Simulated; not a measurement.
# Al(110) / 3 layers Au(110) / Al(110): resistance against film thickness, part 2 of 2

Wanted: interface resistance and thickness dependence for Al(110) / 3 layers Au(110) / Al(110).

unnamed code; plane-wave DFT, PBEsol, PAW files; ballistic transport by layer matching (Landauer), zero bias; PAW set soft_1 (the session's first sound run).

So far, junction conductance per cell (G₀): step 2 (with 3 layers) 1.06; step 3 (18 atoms, film layers 5) 0.932.

### 4. With 6 layers, k-mesh 13×9×1, film layers 6

The stack now holds 6 film layers; the k-mesh follows the cell, and the energies span -0.27 to 0.27 eV.

System of this step: Al(110) / 6 layers Au(110) / Al(110). The cell holds 18 atoms: 12 Al and 6 Au. Its edges and angles: a = 2.862 Å, b = 4.048 Å, c = 25.955 Å, α = 90.0°, β = 90.0°, γ = 90.0°. It derives from Al and Au. Regions: lead, 12 atoms (12 Al); films, 6 atoms (6 Au). The structure is stacked along c, and the current runs across the ab planes.

input.yaml reads:

```yaml
crystal:
  lattice:
    - [2.862347037, 0.0, 0.0]
    - [0.0, 4.04797, 0.0]
    - [0.0, 0.0, 25.9552691255]
  atoms:
    - { symbol: Al, position: [0.0, 0.0, 0.0275699996] }
    - { symbol: Al, position: [0.5, 0.5, 0.0827099988] }
    - { symbol: Al, position: [0.0, 0.0, 0.137849998] }
    - { symbol: Al, position: [0.5, 0.5, 0.1929899972] }
    - { symbol: Al, position: [0.0, 0.0, 0.2481299963] }
    - { symbol: Al, position: [0.5, 0.5, 0.3032699955] }
    - { symbol: Au, position: [0.0, 0.0, 0.3590333293] }
    - { symbol: Au, position: [0.5, 0.5, 0.4154199976] }
    - { symbol: Au, position: [0.0, 0.0, 0.4718066659] }
    - { symbol: Au, position: [0.5, 0.5, 0.5281933341] }
    - { symbol: Au, position: [0.0, 0.0, 0.5845800024] }
    - { symbol: Au, position: [0.5, 0.5, 0.6409666707] }
    - { symbol: Al, position: [0.0, 0.0, 0.6967300045] }
    - { symbol: Al, position: [0.5, 0.5, 0.7518700037] }
    - { symbol: Al, position: [0.0, 0.0, 0.8070100028] }
    - { symbol: Al, position: [0.5, 0.5, 0.862150002] }
    - { symbol: Al, position: [0.0, 0.0, 0.9172900012] }
    - { symbol: Al, position: [0.5, 0.5, 0.9724300004] }
kpoints:
  mp_grid: { grid: [13, 9, 1] }
hamiltonian:
  xc: pbesol
  pseudopotentials: { kind: paw, paw: { folder: soft_1 }, xc_functional: pbe }
scf:
  occupations: { method: fermi_dirac, width: 0.1 }
output:
  transmission:
    leads: [[0, 1]]
    kmesh: [26, 18]
    e_range: [-0.27, 0.27]
    de: 0.036
  write_potential: true
  write_density: true
  volumetric_format: npy
```

Started as:

```sh
$ dft run input.yaml --threads 4 --pin off --max-ram 8192MiB --backend cpu --events-out ev --progress --plain --runs-dir out
```

Numbers of over 12 decimals in the logs are rounded to 6 here.

What it wrote:

```text
[...]
Crystal: 18 atoms, lattice volume = 300.736 Å³
Basis set: ecut = 420 eV, 5871 PW (Γ)
Bands: 93, of which v1, the nominal top of the filled ones, is band 75 counted from 1 (74 counted from 0)
Symmetry: 8 space group operations
[...]
k-points: 35 of 117
[...]
--- Transmission ---
  basis      : 101 plane waves across, 33 finite elements along
  points     : 140, standing for a mesh of 26 x 18
[...]
filled         : 23.4 meV under the level at which it is neutral
    channels       : 2.185897e0 a spin
[...]
slowest decay  : 0.0081 /Å at (0.5000, 0.3333)
  junction   : crystal 0 to crystal 0, 0.00 to 23.09 Å
    transmission   : 8.967986e-1 a spin
[...]
resistance     : 9.8627e-4 Ω µm² beyond half of each lead's own
[key lines of the parts left out:]
SCF converged after 12 iterations
Free energy (F): -84348.583289 eV
Fermi energy:    12.202611 eV
```

Elapsed: 2.9 min, on 4 threads of Arm Neoverse V2, shared host; peak memory 1.3 GiB; 11 min of CPU time.

This step gave:

```yaml
free_energy: -84348.5833 eV
energy_at_zero_smearing: -84348.4854 eV
fermi_energy: 12.20 eV
step_of_the_lead_s_potential: 17.3 meV
estimated_errors_of_the_lead_s_conductance: 0, 7, 0.2 % (band edges, k-mesh, distance from neutral)
lead_conductance_per_cell: 2.174 G₀
conductance_of_the_junction: 5.97e14 S/m²
junction_conductance_per_cell: 0.8932 G₀
estimated_errors_of_the_junction_s_conductance: 0, 0.1, 7.9, 4.8, 0.5 % (energy step, band edges, k-mesh, leads' steps, distance from neutral)
area_resistance_that_the_stack_adds_contact_term_taken_off_spin_by_spin: 0.9863 fΩ m²
```

Per spin. Table of transmission, zone mean by energy, zero at the Fermi level:

```csv
energy (eV),"transmission, zone mean"
-0.270,0.877
-0.234,0.858
-0.198,0.857
-0.162,0.845
-0.126,0.847
-0.090,0.870
-0.054,0.885
-0.018,0.893
0.018,0.897
0.054,0.903
0.090,0.909
0.126,0.924
0.162,0.923
0.198,0.924
0.234,0.943
0.270,0.932
```

The conductance of the junction is 6.0e14 S/m², 4.1 % under the 6.2e14 S/m² of the last finished run, within the error estimates, leads' steps apart, of 7.1 and 7.9 %.

### 5. With 8 layers, k-mesh 13×9×1, film layers 8

The stack now holds 8 film layers; the k-mesh follows the cell, and the energies span -0.27 to 0.27 eV.

System of this step: Al(110) / 8 layers Au(110) / Al(110). The cell holds 20 atoms: 12 Al and 8 Au. Its edges and angles: a = 2.862 Å, b = 4.048 Å, c = 28.882 Å, α = 90.0°, β = 90.0°, γ = 90.0°. It derives from Al and Au. Regions: lead, 12 atoms (12 Al); films, 8 atoms (8 Au). The structure is stacked along c, and the current runs across the ab planes.

input.yaml, the sections that differ from step 4:

```yaml
crystal:
  lattice:
    - [2.862347037, 0.0, 0.0]
    - [0.0, 4.04797, 0.0]
    - [0.0, 0.0, 28.8823314265]
  atoms:
    - { symbol: Al, position: [0.0, 0.0, 0.0247759348] }
    - { symbol: Al, position: [0.5, 0.5, 0.0743278043] }
    - { symbol: Al, position: [0.0, 0.0, 0.1238796738] }
    - { symbol: Al, position: [0.5, 0.5, 0.1734315433] }
    - { symbol: Al, position: [0.0, 0.0, 0.2229834129] }
    - { symbol: Al, position: [0.5, 0.5, 0.2725352824] }
    - { symbol: Au, position: [0.0, 0.0, 0.322647315] }
    - { symbol: Au, position: [0.5, 0.5, 0.3733195107] }
    - { symbol: Au, position: [0.0, 0.0, 0.4239917064] }
    - { symbol: Au, position: [0.5, 0.5, 0.4746639021] }
    - { symbol: Au, position: [0.0, 0.0, 0.5253360979] }
    - { symbol: Au, position: [0.5, 0.5, 0.5760082936] }
    - { symbol: Au, position: [0.0, 0.0, 0.6266804893] }
    - { symbol: Au, position: [0.5, 0.5, 0.677352685] }
    - { symbol: Al, position: [0.0, 0.0, 0.7274647176] }
    - { symbol: Al, position: [0.5, 0.5, 0.7770165871] }
    - { symbol: Al, position: [0.0, 0.0, 0.8265684567] }
    - { symbol: Al, position: [0.5, 0.5, 0.8761203262] }
    - { symbol: Al, position: [0.0, 0.0, 0.9256721957] }
    - { symbol: Al, position: [0.5, 0.5, 0.9752240652] }
# kpoints, hamiltonian, scf, output: as in step 4
```

What it wrote:

```text
[...]
Crystal: 20 atoms, lattice volume = 334.651 Å³
Basis set: ecut = 420 eV, 6553 PW (Γ)
Bands: 114, of which v1, the nominal top of the filled ones, is band 94 counted from 1 (93 counted from 0)
Symmetry: 8 space group operations
[...]
k-points: 35 of 117
[...]
--- Transmission ---
  basis      : 101 plane waves across, 37 finite elements along
  points     : 140, standing for a mesh of 26 x 18
[...]
filled         : 0.9 meV under the level at which it is neutral
    channels       : 2.168803e0 a spin
[...]
slowest decay  : 0.0153 /Å at (0.5000, 0.3333)
  junction   : crystal 0 to crystal 0, -0.00 to 26.02 Å
    transmission   : 8.678583e-1 a spin
[...]
resistance     : 1.0421e-3 Ω µm² beyond half of each lead's own
[key lines of the parts left out:]
SCF converged after 12 iterations
Free energy (F): -110366.199383 eV
Fermi energy:    13.071320 eV
```

It took 3.4 min on 4 threads; peak memory 1.5 GiB.

Numbers from this step:

* free energy: -110366.1994 eV
* energy at zero smearing: -110366.0734 eV
* Fermi energy: 13.07 eV
* step of the lead's potential: 14.4 meV
* ballistic conductance of the lead: 1.46e15 S/m²
* estimated errors of the lead's conductance: 0, 7, 0 % (band edges, k-mesh, distance from neutral)
* lead conductance per cell: 2.178 G₀
* conductance of the junction: 5.78e14 S/m²
* junction conductance per cell: 0.8650 G₀
* estimated errors of the junction's conductance: 0, 0.1, 7.1, 97.7, 0 % (energy step, band edges, k-mesh, leads' steps, distance from neutral)
* area resistance that the stack adds (contact term taken off, spin by spin): 1.042 fΩ m²

Per spin. Transmission, zone mean against energy, zero at the Fermi level:

```csv
energy (eV),"transmission, zone mean"
-0.270,0.829
-0.234,0.824
-0.198,0.814
-0.162,0.815
-0.126,0.809
-0.090,0.820
-0.054,0.850
-0.018,0.875
0.018,0.868
0.054,0.868
0.090,0.882
0.126,0.896
0.162,0.896
0.198,0.923
0.234,0.940
0.270,0.941
```

The conductance of the junction is 5.8e14 S/m², 3.2 % under the 6.0e14 S/m² of the last finished run, within the error estimates, leads' steps apart, of 7.9 and 7.1 %. The estimate from the leads' steps, 98 %, is larger still.

### 6. With 10 layers, k-mesh 13×9×1, film layers 10

The stack now holds 10 film layers; the k-mesh follows the cell, and the energies span -0.27 to 0.27 eV.

System of this step: Al(110) / 10 layers Au(110) / Al(110). The cell holds 22 atoms: 12 Al and 10 Au. Its edges and angles: a = 2.862 Å, b = 4.048 Å, c = 31.809 Å, α = 90.0°, β = 90.0°, γ = 90.0°. It derives from Al and Au. Regions: lead, 12 atoms (12 Al); films, 10 atoms (10 Au). The structure is stacked along c, and the current runs across the ab planes.

input.yaml, the sections that differ from step 5:

```yaml
crystal:
  lattice:
    - [2.862347037, 0.0, 0.0]
    - [0.0, 4.04797, 0.0]
    - [0.0, 0.0, 31.8093937276]
  atoms:
    - { symbol: Al, position: [0.0, 0.0, 0.0224960829] }
    - { symbol: Al, position: [0.5, 0.5, 0.0674882488] }
    - { symbol: Al, position: [0.0, 0.0, 0.1124804147] }
    - { symbol: Al, position: [0.5, 0.5, 0.1574725805] }
    - { symbol: Al, position: [0.0, 0.0, 0.2024647464] }
    - { symbol: Al, position: [0.5, 0.5, 0.2474569122] }
    - { symbol: Au, position: [0.0, 0.0, 0.2929576956] }
    - { symbol: Au, position: [0.5, 0.5, 0.3389670966] }
    - { symbol: Au, position: [0.0, 0.0, 0.3849764976] }
    - { symbol: Au, position: [0.5, 0.5, 0.4309858985] }
    - { symbol: Au, position: [0.0, 0.0, 0.4769952995] }
    - { symbol: Au, position: [0.5, 0.5, 0.5230047005] }
    - { symbol: Au, position: [0.0, 0.0, 0.5690141015] }
    - { symbol: Au, position: [0.5, 0.5, 0.6150235024] }
    - { symbol: Au, position: [0.0, 0.0, 0.6610329034] }
    - { symbol: Au, position: [0.5, 0.5, 0.7070423044] }
    - { symbol: Al, position: [0.0, 0.0, 0.7525430878] }
    - { symbol: Al, position: [0.5, 0.5, 0.7975352536] }
    - { symbol: Al, position: [0.0, 0.0, 0.8425274195] }
    - { symbol: Al, position: [0.5, 0.5, 0.8875195853] }
    - { symbol: Al, position: [0.0, 0.0, 0.9325117512] }
    - { symbol: Al, position: [0.5, 0.5, 0.9775039171] }
# kpoints, hamiltonian, scf, output: as in step 5
```

What it wrote:

```text
[...]
Crystal: 22 atoms, lattice volume = 368.566 Å³
Basis set: ecut = 420 eV, 7243 PW (Γ)
Bands: 136, of which v1, the nominal top of the filled ones, is band 113 counted from 1 (112 counted from 0)
Symmetry: 8 space group operations
[...]
k-points: 35 of 117
[...]
--- Transmission ---
  basis      : 101 plane waves across, 43 finite elements along
  points     : 140, standing for a mesh of 26 x 18
[...]
filled         : 22.8 meV under the level at which it is neutral
    channels       : 2.185897e0 a spin
[...]
slowest decay  : 0.0081 /Å at (0.5000, 0.3333)
  junction   : crystal 0 to crystal 0, 0.00 to 28.95 Å
    transmission   : 8.693466e-1 a spin
[...]
resistance     : 1.0570e-3 Ω µm² beyond half of each lead's own
[key lines of the parts left out:]
SCF converged after 12 iterations
Free energy (F): -136383.961791 eV
Fermi energy:    13.728590 eV
```

Wall time 3.7 min (4 threads); peak memory 1.9 GiB; 14 min of CPU time.

This step gave:

```yaml
free_energy: -136383.9618 eV
energy_at_zero_smearing: -136383.8415 eV
fermi_energy: 13.73 eV
step_of_the_lead_s_potential: 14.9 meV
ballistic_conductance_of_the_lead: 1.45e15 S/m²
estimated_errors_of_the_lead_s_conductance: 0, 7, 0.2 % (band edges, k-mesh, distance from neutral)
lead_conductance_per_cell: 2.174 G₀
conductance_of_the_junction: 5.73e14 S/m²
junction_conductance_per_cell: 0.8571 G₀
estimated_errors_of_the_junction_s_conductance: 0.2, 0.1, 8, 5.9, 0.7 % (energy step, band edges, k-mesh, leads' steps, distance from neutral)
area_resistance_that_the_stack_adds_contact_term_taken_off_spin_by_spin: 1.057 fΩ m²
```

Per spin. Table of transmission, zone mean by energy, zero at the Fermi level:

```csv
energy (eV),"transmission, zone mean"
-0.270,0.805
-0.234,0.795
-0.198,0.798
-0.162,0.801
-0.126,0.795
-0.090,0.824
-0.054,0.836
-0.018,0.853
0.018,0.869
0.054,0.869
0.090,0.879
0.126,0.891
0.162,0.881
0.198,0.882
0.234,0.917
0.270,0.922
```

The conductance of the junction is 5.7e14 S/m², 0.92 % under the 5.8e14 S/m² of the last finished run, within the error estimates, leads' steps apart, of 7.1 and 8 %.

### 7. All levels side by side

Times are for 4 threads of Arm Neoverse V2, shared host. The runs compared:

```csv
no.,film layers,"area resistance that the stack adds (contact term taken off, spin by spin) (fΩ m²)",conductance of the junction (S/m²),time,memory (GiB)
1,3,0.7183,7.12e14,5.3 min,1.2
2,5,0.9173,6.23e14,2.8 min,1.2
3,6,0.9863,5.97e14,2.9 min,1.3
4,8,1.042,5.78e14,3.4 min,1.5
5,10,1.057,5.73e14,3.7 min,1.9
```

### 8. With 5 layers

The run is repeated with changed settings as a check of sensitivity.

This step: plane-wave DFT, PBEsol, PAW files; ballistic transport by layer matching (Landauer), zero bias; changed: scf.occupations.method = "methfessel_paxton", scf.occupations.width = 0.01; PAW set soft_1.

System of this step: Al(110) / 5 layers Au(110) / Al(110). The cell holds 18 atoms: 13 Al and 5 Au. Cell: a = 2.862 Å, b = 4.048 Å, c = 25.923 Å, α = 90.0°, β = 90.0°, γ = 90.0°. It derives from Al and Au. Regions: lead, 13 atoms (13 Al); films, 5 atoms (5 Au). The structure is stacked along c, and the current runs across the ab planes.

input.yaml, the sections that differ from step 6:

```yaml
crystal:
  lattice:
    - [2.862347037, 0.0, 0.0]
    - [0.0, 4.04797, 0.0]
    - [0.0, 0.0, 25.9229114934]
  atoms:
    - { symbol: Al, position: [0.0, 0.0, 0.0276044132] }
    - { symbol: Al, position: [0.5, 0.5, 0.0828132395] }
    - { symbol: Al, position: [0.0, 0.0, 0.1380220658] }
    - { symbol: Al, position: [0.5, 0.5, 0.1932308921] }
    - { symbol: Al, position: [0.0, 0.0, 0.2484397185] }
    - { symbol: Al, position: [0.5, 0.5, 0.3036485448] }
    - { symbol: Au, position: [0.0, 0.0, 0.3594814837] }
    - { symbol: Au, position: [0.5, 0.5, 0.4159385353] }
    - { symbol: Au, position: [0.0, 0.0, 0.4723955868] }
    - { symbol: Au, position: [0.5, 0.5, 0.5288526384] }
    - { symbol: Au, position: [0.0, 0.0, 0.5853096899] }
    - { symbol: Al, position: [0.5, 0.5, 0.6411426289] }
    - { symbol: Al, position: [0.0, 0.0, 0.6963514552] }
    - { symbol: Al, position: [0.5, 0.5, 0.7515602815] }
    - { symbol: Al, position: [0.0, 0.0, 0.8067691079] }
    - { symbol: Al, position: [0.5, 0.5, 0.8619779342] }
    - { symbol: Al, position: [0.0, 0.0, 0.9171867605] }
    - { symbol: Al, position: [0.5, 0.5, 0.9723955868] }
scf:
  occupations: { method: methfessel_paxton, width: 0.01 }
# kpoints, hamiltonian, output: as in step 6
```

What it wrote:

```text
[...]
Crystal: 18 atoms, lattice volume = 300.361 Å³
Basis set: ecut = 420 eV, 5871 PW (Γ)
Bands: 85, of which v1, the nominal top of the filled ones, is band 67 counted from 1 (66 counted from 0)
Symmetry: 8 space group operations
[...]
k-points: 35 of 117
[...]
SCF iter   1: F=—  HF=-71896.001480 eV  |F-HF|=—  |Δ(HF+E_count)|=         —  Δρ=2.02e-1  dr2=2.94e3  ethr=3.10e-3  ⟨swp⟩=6.5  Hψ=12068  notcnv=0  defer=46
[...]
SCF iter  13: F=-71864.195474 eV  HF=-71864.195474 eV  |F-HF|=3.03e-8  |Δ(HF+E_count)|=   1.36e-8  S|Δr|=    0.00e0  Δρ=9.00e-7  dr2=3.13e-8  ethr=7.46e-11  ⟨swp⟩=14.0  Hψ=12977  notcnv=0
SCF 1 converged in 13 iterations: F = -71864.195474 eV  dr2 = 3.13e-8
[...]
transmission: 462 of 4620 steps passed
transmission: 924 of 4620 steps passed
[...]
transmission: 4620 of 4620 steps passed
SCF converged after 13 iterations
Stability not checked: this state was not tested for a lower state beside it, because cold or Methfessel-Paxton smearing, or corrected tetrahedra, fill the levels in a way that the test cannot read (fill_not_monotonic; see scf.lower_state_search)
Free energy (F): -71864.195474 eV
[...]
Internal energy: -71864.195364 eV  (E = F + TS)
E sigma→0 (E₀):  -71864.195446 eV
Entropy (-TS):   -0.000109 eV (-0.006 meV/atom)
Fermi energy:    11.509978 eV
[...]
--- Band table (eV; the first three rows and the last of 35) ---
  k-point 0: bands = [... 63 lower, 10.2837, 10.7079, 10.9252, 11.4518, 11.8303, 12.0973, 12.1443, 12.5650, ... 14 higher]
  k-point 1: bands = [... 63 lower, 10.7331, 11.0778, 11.4362, 11.7005, 12.1955, 12.4602, 12.5958, 12.7521, ... 14 higher]
  k-point 2: bands = [... 63 lower, 10.1051, 10.3945, 11.1642, 11.1816, 12.8247, 12.8654, 13.0693, 13.2012, ... 14 higher]
  k-point 34: bands = [... 63 lower, 9.6319, 9.6823, 9.7609, 10.2281, 10.5088, 10.5093, 10.5791, 11.1261, ... 14 higher]
--- Transmission ---
  basis      : 101 plane waves across, 33 finite elements along
  points     : 140, standing for a mesh of 26 x 18
[...]
filled         : 20.5 meV over the level at which it is neutral
    channels       : 2.164530e0 a spin
[...]
slowest decay  : 0.0198 /Å at (0.5000, 0.3333)
  junction   : crystal 0 to crystal 0, 0.00 to 23.06 Å
    transmission   : 9.438298e-1 a spin
[...]
resistance     : 9.1226e-4 Ω µm² beyond half of each lead's own
```

Run time: 3.2 min. Hardware: 4 threads; peak memory 1.2 GiB.

Numbers from this step:

| Item | Value |
| --- | --- |
| free energy | -71864.1955 eV |
| Fermi energy | 11.51 eV |
| step of the lead's potential | 23.1 meV |
| ballistic conductance of the lead | 1.46e15 S/m² |
| estimated errors of the lead's conductance | 0, 7.2, 0.1 % (band edges, k-mesh, distance from neutral) |
| lead conductance per cell | 2.179 G₀ |
| conductance of the junction | 6.26e14 S/m² |
| junction conductance per cell | 0.9355 G₀ |
| estimated errors of the junction's conductance | 0.3, 0.1, 6.9, 7.2, 0.3 % (energy step, band edges, k-mesh, leads' steps, distance from neutral) |
| area resistance that the stack adds (contact term taken off, spin by spin) | 0.9123 fΩ m² |

Per spin. Transmission, zone mean against energy, zero at the Fermi level:

```csv
energy (eV),"transmission, zone mean"
-0.270,0.904
-0.234,0.908
-0.198,0.901
-0.162,0.887
-0.126,0.889
-0.090,0.924
-0.054,0.931
-0.018,0.935
0.018,0.944
0.054,0.933
0.090,0.952
0.126,0.962
0.162,0.962
0.198,0.984
0.234,0.990
0.270,0.991
```

With the changed settings the conductance of the junction moves by 0.39 % from the earlier run's 6.2e14 S/m².

### 9. Summary of results

- area resistance, 3 layers: 0.718 fΩ m²
- area resistance, 5 layers: 0.917 fΩ m²
- area resistance, 6 layers: 0.986 fΩ m²
- area resistance, 8 layers: 1.04 fΩ m²
- area resistance, 10 layers: 1.06 fΩ m²

What this shows: The stack adds 0.72 fΩ m² with 3 layers and 1.1 fΩ m² with 10. From 5 to 10 layers it grows by 15 %, though no single step exceeds the two runs' error estimates together; nothing scatters inside a perfect film, so this is no ohmic growth. Atoms sit on ideal sites and aren't relaxed. Spin-orbit coupling is left out, which matters for Au. The program's estimate of the error from the leads' steps alone runs to 98 %, although the steps are small; only longer leads would test it. Au(110) is compressed by 0.74 % in plane to fit Al(110), at its own atomic volume.

[Logs are printed without paths, hosts, clocks, repeated set-up lines and the standing remarks that a program may print on its own settings, such as how far it seeks lower states.]

[Hosts, paths, dates, database ids (printed as entryN), source tags and the programs' standing remarks are cut or masked in the printed files.]
